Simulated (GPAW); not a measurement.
# Te K ELNES/XANES of zinc-blende (ZnTe)₁₋ₓ(CdTe)ₓ at x = 0.125 from DFT, part 3 of 3

Aim: the Te K edge in zinc-blende (ZnTe)₁₋ₓ(CdTe)ₓ at x = 0.125, one member of a composition series.

GPAW 26.7.0; X-ray absorption from dipole matrix elements to empty bands, plane-wave PAW LDA.

So far. Step 5 (Spectrum with XCH, Te atom 2): Main maxima below 23 eV (height): 6.8 eV (1.14) and 20.0 eV (1.01). A K edge sees empty p states on the absorber. Step 5 (Spectrum with XCH, Te atom 2): The energy difference (zero at 31877 eV) isn't read as a photon energy: for so heavy an absorber the terms left out (the hole's spin, the functional's error) amount to tens of eV or more.

**7. Spectrum with XCH, Zn atom 1**

The holes are 8.7 Å apart. The excited electron is kept in the cell, where it fills the lowest empty states and screens the hole. After the field has converged, empty bands are computed with the density fixed and the dipole matrix elements are summed.

The absorber has 2 Te at 2.63 Å and 2 Te at 2.66 Å (tetrahedral).

The input, xas.py:

```python
import numpy as np
from ase import Atoms
from ase.parallel import parprint, paropen
from gpaw import GPAW, PW, FermiDirac, Mixer, MixerDif, setup_paths
from gpaw.test import gen
setup_paths.insert(0, '.')
gen('Zn', name='fch1s', xcname='LDA', corehole=(1, 0, 1), write_xml=True)
from gpaw.mpi import world
world.barrier()

atoms = Atoms('ZnTeZnTeZnTeCdTeZnTeZnTeZnTeZnTe',
    cell=[[0, 6.151125, 6.151125],
     [6.151125, 0, 6.151125],
     [6.151125, 6.151125, 0]],
    scaled_positions=[[0.0005145, 0.9991699, 0.9989824],
     [0.1250821, 0.124328, 0.1236299],
     [0.999216, 0.9994423, 0.4981731],
     [0.1298153, 0.1094858, 0.6283635],
     [0.9999858, 0.4990937, 0.0009564],
     [0.1297429, 0.6285477, 0.1121705],
     [0.0004974, 0.498352, 0.5015919],
     [0.1302028, 0.6289421, 0.6301647],
     [0.5004333, 0.9980732, 0.9985158],
     [0.6256605, 0.1228609, 0.1237213],
     [0.5003149, 0.0002997, 0.4982927],
     [0.6248533, 0.1251547, 0.6231758],
     [0.5003947, 0.496867, 0.9983134],
     [0.6254494, 0.6230108, 0.1225848],
     [0.5010574, 0.5001108, 0.4968599],
     [0.6112459, 0.6293238, 0.6277619]],
    pbc=True)
atoms.calc = calc = GPAW(legacy_gpaw=True, mode=PW(400, force_complex_dtype=True), xc='LDA', setups={0: 'fch1s'},
    kpts={'size': (3, 3, 3), 'gamma': True}, occupations=FermiDirac(0.04),
    charge=-1, mixer=Mixer(0.1, 5, 50), maxiter=150,
    convergence={'density': 0.0001, 'eigenstates': 1e-6}, txt='scf.txt')
energy = atoms.get_potential_energy() + calc.get_reference_energy()
ef = calc.get_fermi_level()
out = dict(energy=energy, fermi=ef, forces=atoms.get_forces().tolist())
parprint(f'all-electron energy {energy:.4f} eV, Fermi level {ef:.4f} eV')
ev = np.array([[calc.get_eigenvalues(k, s) for k in range(len(calc.get_ibz_k_points()))] for s in range(calc.get_number_of_spins())])
out['homo'], out['lumo'], out['counts'] = ev[ev < ef].max(), ev[ev > ef].min(), sorted(set((ev < ef).sum((0, 2)).tolist()))
out['filled'] = (ev[:, 0] < ef).sum(1).tolist()

from ase.units import Ha
from gpaw.xas import dipole_matrix_elements
nb = int(calc.get_number_of_electrons() / 2) + 237
top, nb = nb, nb + 8 + nb // 12
nscf = calc.fixed_density(kpts={'size': (3, 3, 3), 'gamma': True}, nbands=nb,
    convergence={'bands': top, 'eigenstates': 5e-3}, maxiter=60, txt='nscf.txt')
cell = atoms.cell.array
ops = [cell.T @ U.T @ np.linalg.inv(cell.T) for U in nscf.wfs.kd.symmetry.op_scc]
filled = [72]  # bands filled in the ground state, by spin
E = np.arange(-6, 30, 0.1)
fwhm = np.interp(E, [4, 25], [1.67, 3.5])
Y, X, zero, highest = 0, 0, 1e9, 1e9
for spin in range(nscf.get_number_of_spins()):
    wfs = nscf.wfs
    mine = wfs.bd.get_slice()  # this rank's bands
    A = dipole_matrix_elements(wfs.setups[0])
    eps = np.zeros((wfs.kd.nibzkpts, nb))
    d = np.zeros((3, A.shape[1], wfs.kd.nibzkpts, nb), complex)
    for kpt in wfs.kpt_u:
        if kpt.s == spin and 0 in kpt.P_ani:
            eps[kpt.k, mine] = kpt.eps_n * Ha
            d[:, :, kpt.k, mine] = (kpt.weight * wfs.nspins / 2) ** 0.5 * np.inner(A, kpt.P_ani[0])
    world.sum(eps)
    world.sum(d)
    T = np.einsum('amkn,bmkn->abkn', d, d.conj()).real
    T = sum(np.einsum('ai,ijkn,bj->abkn', R, T, R) for R in ops) / len(ops)
    empty = np.ones_like(eps, bool) & (np.arange(nb) >= filled[spin])
    zero, highest = min(zero, eps[empty].min()), min(highest, eps[:, top - 1].min())
    lines = [(eps, T, empty)] if spin == 0 else lines + [(eps, T, empty)]
for eps, T, empty in lines:
    f = np.einsum('aakn->akn', T).reshape(3, -1)
    x = eps.ravel() - zero
    w = np.interp(x, E, fwhm) / 2.35482
    g = np.exp(-0.5 * ((E[:, None] - x) / w) ** 2) / (w * (2 * np.pi) ** 0.5)
    Y = Y + (f * empty.ravel()) @ g.T
    X = X + (f * ~empty.ravel()) @ g.T
out.update(E=E.round(2).tolist(), xas=Y.tolist(), xes=X.tolist(), zero=zero, valid=highest - zero, nk=len(eps), nb=nb)
for i in range(0, len(E), 10):
    parprint(f'{E[i]:7.2f}', *(f'{v:10.3e}' for v in Y[:, i]))
import json
with paropen('out.json', 'w') as f:
    json.dump(out, f)
```

Launch:

```console
$ OMP_NUM_THREADS=1 mpirun -n 4 gpaw python xas.py
```

Numbers of over 12 decimals in the logs are rounded to 6 here.

Output:

```text
Input parameters:
  charge: -1
  convergence: {density: 0.0001,
                eigenstates: 1e-06}
  kpts: {gamma: True,
         size: (3, 3, 3)}
  maxiter: 150
  mixer: {backend: pulay,
          beta: 0.1,
          method: separate,
          nmaxold: 5,
          weight: 50}
  mode: {ecut: 400.0,
         force_complex_dtype: True,
         name: pw}
  occupations: {fixmagmom: False,
[...]
*d    :    -0.035193
--------------------------------

Diagonalizing with gridspacing h=0.050

state   all-electron     PAW
-------------------------------
4s:      -0.603317    -0.603615
4p:      -0.343743    -0.343956
3d:      -1.035193    -1.035651
*f:                   -0.018332
-------------------------------
all-electron energy -1961030.4025 eV, Fermi level 5.3645 eV
[...]
28.00  1.849e-07  1.831e-07  1.832e-07
  29.00  1.845e-07  1.821e-07  1.822e-07
[key lines of the parts left out:]
Converged after 14 iterations.
Dipole moment: (-41.154818, -38.694743, -38.804165) |e|*Ang
Free energy:    -58.834804
Fermi level: 5.36451
```

The job ended after 7.3 min (4 MPI ranks of Arm Neoverse V2, shared host; peak memory 0.8 GiB).

The Zn K spectrum, Zn atom 1, excited-electron core hole (neutral cell) (energy from the bottom of the conduction band, which holds the excited electron; intensity scaled to a mean of 1 over the first 20 eV):

```csv
E (eV),isotropic,ε ∥ x,ε ∥ y
-2.00,0.00,0.00,0.00
-1.25,0.00,0.00,0.00
-0.50,0.01,0.01,0.01
0.25,0.08,0.07,0.09
1.00,0.26,0.22,0.28
1.75,0.58,0.53,0.61
2.50,1.10,1.03,1.13
3.25,1.68,1.63,1.71
4.00,1.95,1.98,1.94
4.75,1.76,1.83,1.73
5.50,1.41,1.46,1.39
6.25,1.24,1.26,1.23
7.00,1.05,1.07,1.04
7.75,0.91,0.92,0.90
8.50,0.95,0.96,0.94
9.25,1.10,1.12,1.09
10.00,1.28,1.30,1.27
10.75,1.38,1.38,1.38
11.50,1.24,1.22,1.26
12.25,0.93,0.90,0.94
13.00,0.75,0.73,0.76
13.75,0.80,0.80,0.80
14.50,0.86,0.86,0.86
15.25,0.77,0.77,0.77
16.00,0.64,0.64,0.64
16.75,0.62,0.62,0.62
17.50,0.71,0.73,0.70
18.25,0.83,0.86,0.82
19.00,0.89,0.91,0.89
19.75,0.89,0.89,0.89
20.50,0.87,0.86,0.88
21.25,0.88,0.87,0.89
22.00,0.93,0.91,0.94
22.75,0.95,0.92,0.96
23.50,0.90,0.88,0.92
24.25,0.82,0.80,0.83
25.00,0.76,0.75,0.77
25.75,0.78,0.78,0.79
26.50,0.88,0.88,0.88
27.25,1.02,1.02,1.02
28.00,1.12,1.12,1.11
```

Main maxima below 28 eV (height): 4.0 eV (1.95), 10.8 eV (1.39), 14.4 eV (0.86) and 22.6 eV (0.95). 

The total-energy difference is 9672.86 eV. One term is added: -30.82 eV, since the hole is spin-paired here and a spin-polarised one costs that much less in the free atom (computed apart). The photon energy is then 9642.05 eV. The tabulated edge of the element is 9659 eV. The functional leaves an error in such absolute values: in the free atom LDA prices this hole 19.1 eV below PBE (computed apart), and PBE is itself good to a few eV.

**8. Outcome**

```json
{
  "absorber and edge": "Te K, atom 2 of the ground-state input (counted from 1)",
  "surroundings": "4 Zn at 2.66 Å (tetrahedral)",
  "highest intensity below 22 eV": "6.8 eV above the zero, height 1.14"
}
```

The Te K edge of atom 2, with 4 Zn at 2.66 Å (tetrahedral), has its highest intensity of the first 22 eV at 6.8 eV above the zero, 1.1 times the mean level of the first 20 eV (Gaussian full width 9.89 eV). The script folds with a Gaussian, whereas the core hole's own line is a Lorentzian, so the onset is too steep and the first peak too high.

[Banner, clock and machine lines of the logs are left out without a mark of their own.]

[Logs are printed without paths, hosts, clocks, repeated set-up lines and the standing remarks that a program may print on its own settings, such as how far it seeks lower states.]

[Hosts, paths, dates, database ids (printed as entryN), source tags and the programs' standing remarks are cut or masked in the printed files.]

[Lists of maxima count a maximum above −3 eV only where it reaches 4 % of the highest in the window and stands out from its surroundings by 2 % of it (1.5 % where it reaches 55 %); shoulders and weaker maxima are passed over, and of the rest the first, up to two pre-edge ones and the few strongest are named.]
